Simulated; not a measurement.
## I(V) of Mg(0001) / 6.0 Å vacuum / Sc(0001)

Do two unlike metals across vacuum rectify? Test case: Mg(0001) / 6.0 Å vacuum / Sc(0001).

Main program and level: unnamed code; plane-wave DFT, LDA, PAW files; density and current solved under bias between two reservoirs (Landauer), atoms on ideal sites; PAW set soft_1.

**1. The structure**

The cell holds 19 atoms: 10 Mg and 9 Sc. Its edges and angles: a = 3.209 Å, b = 3.209 Å, c = 65.846 Å, α = 90.0°, β = 90.0°, γ = 120.0°. It derives from Mg and Sc. Regions: left lead, 10 atoms (10 Mg); right lead, 9 atoms (9 Sc). Vacuum lies along c.

**2. Under bias**

The density is solved on a 7×7 mesh with one point along the slab's normal, since vacuum closes the cell; the transmission takes a finer 16×16 mesh, because tunnelling weighs small parts of the zone. The current is taken at 300 K, and the energy step of 0.036 eV resolves that Fermi function; the density is filled with the wider smearing of 0.1 eV, which the coarser mesh needs. The outer part of each lead acts as a reservoir. Both signs of the bias are run because the two electrodes differ.

input.yaml

```yaml
crystal:
  lattice:
    - [3.20927, 0.0, 0.0]
    - [-1.604635, 2.7793093476, 0.0]
    - [0.0, 0.0, 65.8457763654]
  atoms:
    - { symbol: Mg, position: [0.3333333333, 0.6666666667, 0.1063090207] }
    - { symbol: Mg, position: [0.6666666667, 0.3333333333, 0.1458736692] }
    - { symbol: Mg, position: [0.3333333333, 0.6666666667, 0.1854383177] }
    - { symbol: Mg, position: [0.6666666667, 0.3333333333, 0.2250029663] }
    - { symbol: Mg, position: [0.3333333333, 0.6666666667, 0.2645676148] }
    - { symbol: Mg, position: [0.6666666667, 0.3333333333, 0.3041322634] }
    - { symbol: Mg, position: [0.3333333333, 0.6666666667, 0.3436969119] }
    - { symbol: Mg, position: [0.6666666667, 0.3333333333, 0.3832615605] }
    - { symbol: Mg, position: [0.3333333333, 0.6666666667, 0.422826209] }
    - { symbol: Mg, position: [0.6666666667, 0.3333333333, 0.4623908576] }
    - { symbol: Sc, position: [0.6666666667, 0.3333333333, 0.5535128753] }
    - { symbol: Sc, position: [0.3333333333, 0.6666666667, 0.5960351383] }
    - { symbol: Sc, position: [0.6666666667, 0.3333333333, 0.6385574013] }
    - { symbol: Sc, position: [0.3333333333, 0.6666666667, 0.6810796643] }
    - { symbol: Sc, position: [0.6666666667, 0.3333333333, 0.7236019273] }
    - { symbol: Sc, position: [0.3333333333, 0.6666666667, 0.7661241903] }
    - { symbol: Sc, position: [0.6666666667, 0.3333333333, 0.8086464533] }
    - { symbol: Sc, position: [0.3333333333, 0.6666666667, 0.8511687163] }
    - { symbol: Sc, position: [0.6666666667, 0.3333333333, 0.8936909793] }
kpoints:
  mp_grid: { grid: [7, 7, 1] }
hamiltonian:
  xc: lda
  pseudopotentials: { kind: paw, paw: { folder: soft_1 }, xc_functional: pbe }
scf:
  occupations: { method: fermi_dirac, width: 0.1 }
  max_iter: 80
output:
  current_voltage:
    leads: [[4, 6], [13, 15]]
    bias: [0.5, -0.5, 1.0, -1.0]
    kmesh: [16, 16]
    de: 0.036
    electrode_ends: [9, 10]
  write_potential: true
  write_density: true
  volumetric_format: npy
  elf: true
```

The run is started by

```sh
$ dft run input.yaml --threads 4 --pin off --max-ram 15360MiB --backend cpu --events-out ev --progress --plain --runs-dir out
```

Numbers of over 12 decimals in the logs are rounded to 6 here.

What it wrote:

```text
Engine: dft, x86_64-unknown-linux-gnu
Pseudopotentials: kind: paw
Pseudopotential: Mg, paw, valence charge 10, recommended cutoff 420 eV (normal), soft_1/Mg.paw
Pseudopotential: Sc, paw, valence charge 11, recommended cutoff 420 eV (normal), soft_1/Sc.paw
Functional definition: SPW92
  exchange = slater_x
  correlation = pw_c
Crystal: 19 atoms, lattice volume = 587.315 Å³
Basis set: ecut = 420 eV, 11645 PW (Γ)
Bands: 120, of which v1, the nominal top of the filled ones, is band 100 counted from 1 (99 counted from 0)
Symmetry: 6 space group operations
Space group: P3m1 (ITA 156), of the structure as read, at distance tolerance 8.4e-5 Å
k-points: 8 of 49 (time reversal used)
Non-local potential: Mg, projectors of the file, l = 0: 3, l = 1: 2, l = 2: 1
Non-local potential: Sc, projectors of the file, l = 0: 3, l = 1: 2, l = 2: 3, l = 3: 1
PAW form: soft (Blöchl's): semilocal exchange-correlation on the pseudo side does not see the compensation charge
PAW frozen core: Mg, regenerated for the run's functional, and the local potential with it (the file was generated under x = pbe(κ = 0.804, μ = 0.219515), c = pbe(β = 0.066725))
PAW frozen core: Sc, regenerated for the run's functional, and the local potential with it (the file was generated under x = pbe(κ = 0.804, μ = 0.219515), c = pbe(β = 0.066725))
PAW one-centre angular grid: Mg, 110 points (default); XC on 64 Gauss nodes
PAW one-centre angular grid: Sc, 590 points (default); XC on 64 Gauss nodes
Initial wavefunctions: pseudopotential atomic-orbital guess
Functional: x = slater, c = lda
SCF iter   1: F=—  HF=-37825.774176 eV  |F-HF|=—  |Δ(HF+E_count)|=         —  Δρ=3.60e-2  dr2=4.58e3  ethr=3.10e-3  ⟨swp⟩=13.8  Hψ=3923  notcnv=0
preconditioner: auto → LDOS  [metal: Δε(μ)=0.061 eV  Ē_g=2.715 eV  σ=0.100 eV  W_gap=0.15  n_scr=76 (ndim 8)  ℏωp=10.5 eV  f_vac=0.185  D(μ)=18.05/eV (n_scr^D=138)  β→1.0]
SCF iter   2: F=—  HF=-37816.399203 eV  |F-HF|=—  |Δ(HF+E_count)|=    9.37e0  Δρ=2.42e-2  dr2=1.56e2  ethr=3.10e-3  ⟨swp⟩=13.5  Hψ=5018  notcnv=0  defer=4
SCF iter   3: F=—  HF=-37814.657614 eV  |F-HF|=—  |Δ(HF+E_count)|=    1.74e0  Δρ=8.59e-3  dr2=7.02e0  ethr=3.10e-3  ⟨swp⟩=6.1  Hψ=2202  notcnv=0  defer=3
SCF iter   4: F=—  HF=-37814.441656 eV  |F-HF|=—  |Δ(HF+E_count)|=   2.16e-1  Δρ=3.05e-3  dr2=7.42e-1  ethr=3.10e-3  ⟨swp⟩=3.5  Hψ=1316  notcnv=0
SCF iter   5: F=—  HF=-37814.433478 eV  |F-HF|=—  |Δ(HF+E_count)|=   8.18e-3  Δρ=8.30e-4  dr2=1.22e-2  ethr=3.73e-4  ⟨swp⟩=3.5  Hψ=1213  notcnv=0
SCF iter   6: F=—  HF=-37814.434865 eV  |F-HF|=—  |Δ(HF+E_count)|=   1.39e-3  Δρ=3.77e-4  dr2=2.53e-2  ethr=6.11e-6  ⟨swp⟩=5.8  Hψ=2198  notcnv=0  defer=1
SCF iter   7: F=—  HF=-37814.434517 eV  |F-HF|=—  |Δ(HF+E_count)|=   3.47e-4  Δρ=1.40e-4  dr2=5.46e-4  ethr=6.11e-6  ⟨swp⟩=1.8  Hψ=1028  notcnv=0
SCF iter   8: F=—  HF=-37814.434614 eV  |F-HF|=—  |Δ(HF+E_count)|=   9.65e-5  Δρ=5.51e-5  dr2=2.77e-4  ethr=2.74e-7  ⟨swp⟩=4.0  Hψ=1486  notcnv=0
SCF iter   9: F=—  HF=-37814.434584 eV  |F-HF|=—  |Δ(HF+E_count)|=   2.97e-5  Δρ=2.65e-5  dr2=5.70e-5  ethr=1.39e-7  ⟨swp⟩=2.0  Hψ=1103  notcnv=0
SCF iter  10: F=—  HF=-37814.434412 eV  |F-HF|=—  |Δ(HF+E_count)|=   1.72e-4  Δρ=8.96e-6  dr2=4.55e-6  ethr=2.86e-8  ⟨swp⟩=3.9  Hψ=1517  notcnv=0  defer=1
SCF iter  11: F=—  HF=-37814.434412 eV  |F-HF|=—  |Δ(HF+E_count)|=   4.02e-7  Δρ=2.86e-6  dr2=3.99e-7  ethr=2.29e-9  ⟨swp⟩=3.6  Hψ=1663  notcnv=0
SCF iter  12: F=-37814.434412 eV  HF=-37814.434412 eV  |F-HF|=6.00e-9  |Δ(HF+E_count)|=   2.70e-8  Δρ=8.42e-7  dr2=9.06e-9  ethr=5.03e-11  ⟨swp⟩=29.9  Hψ=3630  notcnv=0
SCF 1 converged in 12 iterations: F = -37814.434412 eV  dr2 = 9.06e-9
  greatest PAW one-centre occupation: 1.000 electrons in one spin orbital (limit 2), on the Mg atom at site 8 (counted from 0), in its partial waves of l = 0
bias +0 V, iteration  1: dr2 9.90e-3 eV, mean Fermi level 4.6888 eV
bias +0 V, iteration  2: dr2 2.25e-4 eV, mean Fermi level 4.6921 eV
bias +0 V, iteration  3: dr2 1.17e-4 eV, mean Fermi level 4.6922 eV
bias +0 V, iteration  4: dr2 9.97e-6 eV, mean Fermi level 4.6926 eV
bias +0 V, iteration  5: dr2 7.36e-7 eV, mean Fermi level 4.6928 eV
bias +0 V, iteration  6: dr2 8.04e-8 eV, mean Fermi level 4.6928 eV
bias +0.5 V, iteration  1: dr2 2.89e2 eV, mean Fermi level 4.8307 eV
bias +0.5 V, iteration  2: dr2 9.83e0 eV, mean Fermi level 4.7275 eV
bias +0.5 V, iteration  3: dr2 1.77e-1 eV, mean Fermi level 4.7000 eV
bias +0.5 V, iteration  4: dr2 5.57e-3 eV, mean Fermi level 4.6957 eV
bias +0.5 V, iteration  5: dr2 1.95e-4 eV, mean Fermi level 4.6947 eV
bias +0.5 V, iteration  6: dr2 9.20e-5 eV, mean Fermi level 4.6944 eV
bias +0.5 V, iteration  7: dr2 4.78e-6 eV, mean Fermi level 4.6945 eV
bias +0.5 V, iteration  8: dr2 4.44e-7 eV, mean Fermi level 4.6945 eV
bias +0.5 V, iteration  9: dr2 1.21e-7 eV, mean Fermi level 4.6945 eV
bias +0.5 V, iteration 10: dr2 1.85e-8 eV, mean Fermi level 4.6945 eV
bias -0.5 V, iteration  1: dr2 1.15e-2 eV, mean Fermi level 4.6937 eV
bias -0.5 V, iteration  2: dr2 4.12e-2 eV, mean Fermi level 4.6951 eV
bias -0.5 V, iteration  3: dr2 1.89e-2 eV, mean Fermi level 4.6953 eV
bias -0.5 V, iteration  4: dr2 1.34e-3 eV, mean Fermi level 4.6965 eV
bias -0.5 V, iteration  5: dr2 5.88e-5 eV, mean Fermi level 4.6970 eV
bias -0.5 V, iteration  6: dr2 3.03e-5 eV, mean Fermi level 4.6973 eV
bias -0.5 V, iteration  7: dr2 6.90e-6 eV, mean Fermi level 4.6971 eV
bias -0.5 V, iteration  8: dr2 3.96e-7 eV, mean Fermi level 4.6971 eV
bias -0.5 V, iteration  9: dr2 2.31e-8 eV, mean Fermi level 4.6970 eV
bias +1 V, iteration  1: dr2 2.86e-1 eV, mean Fermi level 4.6857 eV
bias +1 V, iteration  2: dr2 3.00e-2 eV, mean Fermi level 4.6951 eV
bias +1 V, iteration  3: dr2 1.11e-3 eV, mean Fermi level 4.6963 eV
bias +1 V, iteration  4: dr2 7.34e-4 eV, mean Fermi level 4.6960 eV
bias +1 V, iteration  5: dr2 6.59e-5 eV, mean Fermi level 4.6967 eV
bias +1 V, iteration  6: dr2 4.69e-6 eV, mean Fermi level 4.6970 eV
bias +1 V, iteration  7: dr2 3.56e-7 eV, mean Fermi level 4.6970 eV
bias +1 V, iteration  8: dr2 1.05e-8 eV, mean Fermi level 4.6970 eV
bias -1 V, iteration  1: dr2 3.32e-2 eV, mean Fermi level 4.6916 eV
bias -1 V, iteration  2: dr2 1.05e-1 eV, mean Fermi level 4.6943 eV
bias -1 V, iteration  3: dr2 1.88e-2 eV, mean Fermi level 4.6955 eV
bias -1 V, iteration  4: dr2 5.56e-3 eV, mean Fermi level 4.6963 eV
bias -1 V, iteration  5: dr2 8.91e-5 eV, mean Fermi level 4.6975 eV
bias -1 V, iteration  6: dr2 1.07e-5 eV, mean Fermi level 4.6977 eV
bias -1 V, iteration  7: dr2 9.08e-7 eV, mean Fermi level 4.6976 eV
bias -1 V, iteration  8: dr2 4.85e-7 eV, mean Fermi level 4.6976 eV
bias -1 V, iteration  9: dr2 1.04e-7 eV, mean Fermi level 4.6976 eV
bias -1 V, iteration 10: dr2 1.62e-8 eV, mean Fermi level 4.6976 eV
transmission: 111 of 1110 steps passed
transmission: 222 of 1110 steps passed
[...]
transmission: 1110 of 1110 steps passed
WARN: The output density's exchange-correlation potential varies sharply where the density is thin. Do not read a vacuum level from v_tot or v_xc, or from such a field of the output density. On a cell that repeats whose density bears no net charge and no dipole along the vacuum's axis use v_es (v_loc + v_h of the components); under efield.dipole_correction with no amplitude use v_es + v_field, which holds any externa [...]
SCF converged after 12 iterations
Free energy (F): -37814.434412 eV
Harris-Foulkes:  -37814.434412 eV  (|F-HF|=6.00e-9)
Internal energy: -37813.647211 eV  (E = F + TS)
E sigma→0 (E₀):  -37814.040812 eV
Entropy (-TS):   -0.787201 eV (-41.432 meV/atom)
Fermi energy:    4.688210 eV
--- Per-component energies (eV) ---
  E_band       = -5625.773438
  E_kinetic    = 2544.254517
  E_local      = -129562.464065  (includes V_loc(G=0)·N_el)
  E_nonlocal   = 3283.702896
  E_hartree    = 60695.093163
  E_xc         = -1009.817911
  E_vxc        = -1264.162606  (∫ρ·V_xc dr)
  E_paw        = -11307.777571  (= ΣΔE_a)
  E_vpaw       = -2017.281756  (= ΣTr[D̂ρ^β])
  E_aug_tail   = -0.001055  (compensation charges beyond the density's cutoff)
  E_ewald      = 37539.113714
  E_core_change = 4.249102  (= ΣΔE_core)
  E_smearing   = -0.787201  (= −TS)
  E_closure    = -0.000000  (closes the sum)
  Σ components = -37814.434412   (vs F -37814.434412, Δ=0.00e0)
--- Band table (eV; the first three rows and the last of 8) ---
  k-point 0: bands = [... 96 lower, 4.3502, 4.6417, 4.6920, 4.7522, 4.8180, 4.9354, 5.1103, 5.3138, ... 16 higher]
  k-point 1: bands = [... 96 lower, 4.4455, 4.5365, 4.6430, 4.7470, 4.8648, 4.9866, 5.1538, 5.3712, ... 16 higher]
  k-point 2: bands = [... 96 lower, 4.3437, 4.5070, 4.6633, 4.7710, 4.8486, 5.0039, 5.1087, 5.1329, ... 16 higher]
  k-point 7: bands = [... 96 lower, 4.6065, 4.6950, 4.7687, 4.8391, 4.9375, 4.9685, 4.9926, 5.0527, ... 16 higher]
--- Current–voltage curve ---
  leads      : [4, 6] from 7.00 to 30.45 and [13, 15] from 36.45 to 58.85 Å, reservoirs outside 21.92 and 44.59
  electrodes : end at 30.45 and 36.45 Å
  density    : 199 bands, filled at a thermal energy of 1.000e-1 eV; current at 300 K
  bias (V)   current (A)   every other point   every other energy   edges, levels   drop (V)   electrons moved   misfit (meV)   iterations
        +0      0.0000e0            0.0000e0             0.0000e0        0.0000e0     +0.000            0.00e0          131.2   6
      +0.5     4.5772e-6           4.6767e-6            4.5776e-6       8.2752e-9     +0.464           6.83e-3          117.3   10
      -0.5    -3.8017e-6          -3.8080e-6           -3.8021e-6       7.4723e-8     -0.465          -7.17e-3          135.6   9
        +1     5.5441e-6           5.6892e-6            5.5277e-6       5.5810e-9     +0.951           1.59e-2          106.5   8
        -1    -5.5533e-6          -5.5384e-6           -5.5527e-6      6.1328e-10     -0.944          -1.60e-2          137.3   10
  At 0 V the conductance is 1.2151e-5 S, 1.3623e14 S/m².
```

The job ended after 8 min (4 threads of AMD EPYC 9R14 (Zen 4), shared host; peak memory 2.9 GiB; 26 min of CPU time).

This step gave:

```yaml
free_energy: -37814.4344 eV
energy_at_zero_smearing: -37814.0408 eV
fermi_energy: 4.688 eV
conductance_at_0_v: 1.36e14 S/m²
conductance_at_0_v_per_cell: 0.1568 G₀
current_at_0p5_v: 4.58e-6 A
voltage_drop_at_0p5_v: 0.4642 V
current_at_minus_0p5_v: -3.80e-6 A
voltage_drop_at_minus_0p5_v: -0.4647 V
current_at_1_v: 5.54e-6 A
voltage_drop_at_1_v: 0.9507 V
current_at_minus_1_v: -5.55e-6 A
voltage_drop_at_minus_1_v: -0.9444 V
cell_area: 8.920 Å²
i_v_at_the_lowest_positive_bias_per_cell: 0.1181 G₀
```

Cell area 8.920 Å². Table of current through one cell, I by bias:

```csv
bias (V),"current through one cell, I (μA)"
-1.000,-5.55
-0.500,-3.80
0.000,0
0.500,4.58
1.000,5.54
```

Curves for up to five of the biases; the window between the two Fermi levels is ±V/2. Transmission per spin, zone mean against energy, zero at the mean Fermi level; read off at these points:

```csv
energy (eV),0 V,0.5 V,-0.5 V,1 V,-1 V
-0.792,-,-,-,0.0313,0.00938
-0.720,-,-,-,0.0368,0.00778
-0.648,-,-,-,0.0460,0.00881
-0.540,-,0.0232,0.00788,0.0663,0.00918
-0.468,-,0.0368,0.00531,0.0871,0.00801
-0.396,-,0.0579,0.00283,0.0999,0.00850
-0.324,-,0.0801,0.00403,0.108,0.00916
-0.252,0.0454,0.110,0.00803,0.112,0.00920
-0.144,0.0909,0.142,0.0328,0.0964,0.00139
-0.072,0.132,0.148,0.0611,0.0802,0.0127
0.000,0.160,0.129,0.0901,0.0767,0.0222
0.072,0.172,0.134,0.132,0.0529,0.0369
0.144,0.166,0.0949,0.175,0.0508,0.0804
0.252,0.135,0.0759,0.188,0.0399,0.140
0.324,-,0.0651,0.185,0.0353,0.185
0.396,-,0.0573,0.174,0.0304,0.214
0.468,-,0.0477,0.153,0.0404,0.219
0.540,-,0.0418,0.133,0.0362,0.220
0.648,-,-,-,0.0489,0.183
0.720,-,-,-,0.0382,0.160
0.792,-,-,-,0.0342,0.127
```

Open channels of the leads at 0 V, zone mean against energy, zero at the Fermi level:

```csv
energy (eV),channels left,channels right
-0.288,0.848,0.879
-0.252,0.918,0.973
-0.216,0.848,1.04
-0.180,0.895,1.07
-0.144,0.895,1.16
-0.108,0.941,1.32
-0.072,0.941,1.33
-0.036,1.04,1.45
0.000,1.08,1.27
0.036,1.06,1.25
0.072,1.06,1.25
0.108,1.06,1.08
0.144,1.01,1.04
0.180,1.08,0.730
0.216,1.06,0.637
0.252,1.01,0.637
0.288,0.988,0.590
```

The Hartree potential energy less that at 0 V, planar mean (0.5 V) oscillates, so the rows of the table below give means over windows of 2.5 Å about each position, cut where the curve ends. Its maxima inside the range that stand out by 2 % of the span (Å: eV): 8.1: 0.252, 36.5: -0.215, 40.6: -0.226, 43.6: -0.225. Its minima: 35.8: -0.231, 39.3: -0.238, 41.9: -0.240, 60.3: -0.257.

Hartree potential energy less that at 0 V, planar mean against z; means over each step:

```csv
z (Å),0.5 V (eV),-0.5 V (eV),1 V (eV),-1 V (eV)
0.0,0.0157,-0.0121,0.0357,-0.0221
2.5,0.112,-0.109,0.230,-0.215
5.0,0.224,-0.222,0.452,-0.447
7.5,0.251,-0.247,0.504,-0.499
10.0,0.248,-0.243,0.499,-0.490
12.5,0.243,-0.241,0.493,-0.489
15.0,0.239,-0.239,0.487,-0.488
17.5,0.236,-0.235,0.481,-0.479
20.0,0.234,-0.230,0.479,-0.468
22.5,0.233,-0.231,0.478,-0.471
25.0,0.229,-0.231,0.470,-0.470
27.5,0.227,-0.230,0.468,-0.468
30.0,0.229,-0.231,0.471,-0.472
32.5,0.101,-0.151,0.192,-0.283
35.0,-0.177,0.165,-0.398,0.363
37.5,-0.222,0.218,-0.460,0.449
40.0,-0.232,0.229,-0.476,0.466
42.5,-0.233,0.233,-0.475,0.474
45.0,-0.232,0.237,-0.474,0.479
47.5,-0.235,0.242,-0.479,0.488
50.0,-0.242,0.249,-0.488,0.497
52.5,-0.247,0.253,-0.493,0.503
55.0,-0.248,0.254,-0.495,0.505
57.5,-0.248,0.255,-0.496,0.506
60.0,-0.252,0.257,-0.502,0.511
62.5,-0.186,0.191,-0.370,0.381
65.0,-0.0750,0.0790,-0.147,0.159
```

Electrostatic potential energy in the ca plane at fractional y = 0.333, with atoms of Mg and Sc within 0.2 Å of it. With pseudopotentials it is smooth inside the atoms' cores, unlike the true potential.

Ten even steps from '0' (-52 eV) to '9' (9 eV), each cell a mean:
```
67899999999986678999999999998655789999899999
04899999999851027899999999986301479999999998
02799999999840006899999999986100279999999997
14899999999861027999999999987311479999999998
68999999999987678999999999998756789998889999
99999888899999999999999999999888999988778999
99999888899999999999999999999999999987778999
89999988899999899999999999999888999998788999
```
Columns run along c (16.0 Å, from fractional 0.39 to 0.63 of the cell; values clipped at the 3rd and 97th percentile), rows up along a (3.2 Å). Atoms in or near the plane, at fractional coordinates: Mg at (0.46, 0.67), Sc at (0.55, 0.67).

Valence density in the ca plane at fractional y = 0.333, with atoms of Mg and Sc within 0.2 Å of it. It is the smooth field of the valence electrons, not physical close to the nuclei.

Values in e/Å³, 5 rows by 16 columns, each cell a mean:
```
 1  0  0  0  0  2  0  0  0  0  1  2  0  0  0  0
 7  0  0  0  3 12  0  0  0  0  2  6  0  0  0  0
 1  0  0  0  0  2  0  0  0  0  1  2  0  0  0  0
 0  0  0  0  0  0  0  0  0  0  0  0  0  0  0  0
 0  0  0  0  0  0  0  0  0  0  0  0  0  0  0  0
```
Columns run along c (16.0 Å, from fractional 0.39 to 0.63 of the cell), rows up along a (3.2 Å). Atoms in or near the plane, at fractional coordinates: Mg at (0.46, 0.67), Sc at (0.55, 0.67).

ELF in the ca plane at fractional y = 0.333, with atoms of Mg and Sc within 0.2 Å of it. It is the smooth field of the valence electrons, not physical close to the nuclei.

Ten even steps from '0' (0.03) to '9' (0.69), each cell a mean:
```
11367655677411111553100012101576313532123541
42158889986214440243100000004977822687667731
23158899986123141143100000006824931699999722
42168888887213430243100001004978822676556631
11477644577511112553100012211465314532112441
45675311256665568863100024543211246311321355
77765100146678999863100024676433476312431267
35676311256654457763100023442111245311211354
```
Columns run along c (16.0 Å, from fractional 0.39 to 0.63 of the cell), rows up along a (3.2 Å). Atoms in or near the plane, at fractional coordinates: Mg at (0.46, 0.67), Sc at (0.55, 0.67).

The biased cycles converged, and the potential of a lead differs from one period to the next by at most 137 meV, more than the few hundredths of an eV wanted.

By hand: at 1 V the transmission averages 0.0717 per spin between −V/2 and V/2, so I ≈ G0 T V = 7.748×10⁻⁵ S × 0.0717 × 1 V = 5.6e-6 A, against 5.5e-6 A from the program's sum.

**3. Slope of the curve**

This step: plane-wave DFT, LDA, PAW files; density and current solved under bias between two reservoirs (Landauer), differences of the sweep; PAW set soft_1.

dI/dV by differences against bias:

```csv
bias (V),dI/dV by differences (G0 a cell)
-0.750,0.0452
-0.250,0.0981
0.250,0.118
0.750,0.0250
```

Rectification, by row:

```csv
|V| (V),I(+V) / |I(-V)|
0.5,1.204
1,0.9983
```

**4. Outcome**

| Item | Value |
| --- | --- |
| conductance at 0 V | 1.4e14 S/m² |
| current density at -1 V | -6.23e13 A/m² |
| current density at -0.5 V | -4.26e13 A/m² |
| current density at 0.5 V | 5.13e13 A/m² |
| current density at 1 V | 6.22e13 A/m² |
| voltage drop at 1 V | 0.951 V |

In words: The junction passes 6.2e13 A/m² at 1 V and has a conductance of 1.4e14 S/m² at 0 V. With 0.16 G0 per surface cell the junction lies between tunnelling and contact. 95.1 % of the bias falls between the cuts in the two leads at 1 V, the rest at the reservoirs. From 0.5 to 1 V in size, I/V changes by a factor of 0.61 on the positive branch (sublinear) and 0.73 on the negative one (sublinear). The conductance at 0 V is 1.3 times I/V at 0.5 V: the 0 V transmission averaged over ±0.25 eV is 0.14; the step from there to 0.12 is the change of the transmission under bias. At ±1 V the two directions differ by 0.17 % (2.7 % on the half mesh), too little to show a rectification. The leads' potential fails to repeat by up to 137 meV, more than the few hundredths of an eV wanted. On every other k-point the current differs by up to 2.6 % (at 1 V), a sign, though no proof, that the mesh serves. Sc(0001) is compressed by 3.0 % in plane to fit Mg(0001), at its own atomic volume.

[Logs are printed without paths, hosts, clocks, repeated set-up lines and the standing remarks that a program may print on its own settings, such as how far it seeks lower states.]

[Hosts, paths, dates, database ids (printed as entryN), source tags and the programs' standing remarks are cut or masked in the printed files.]
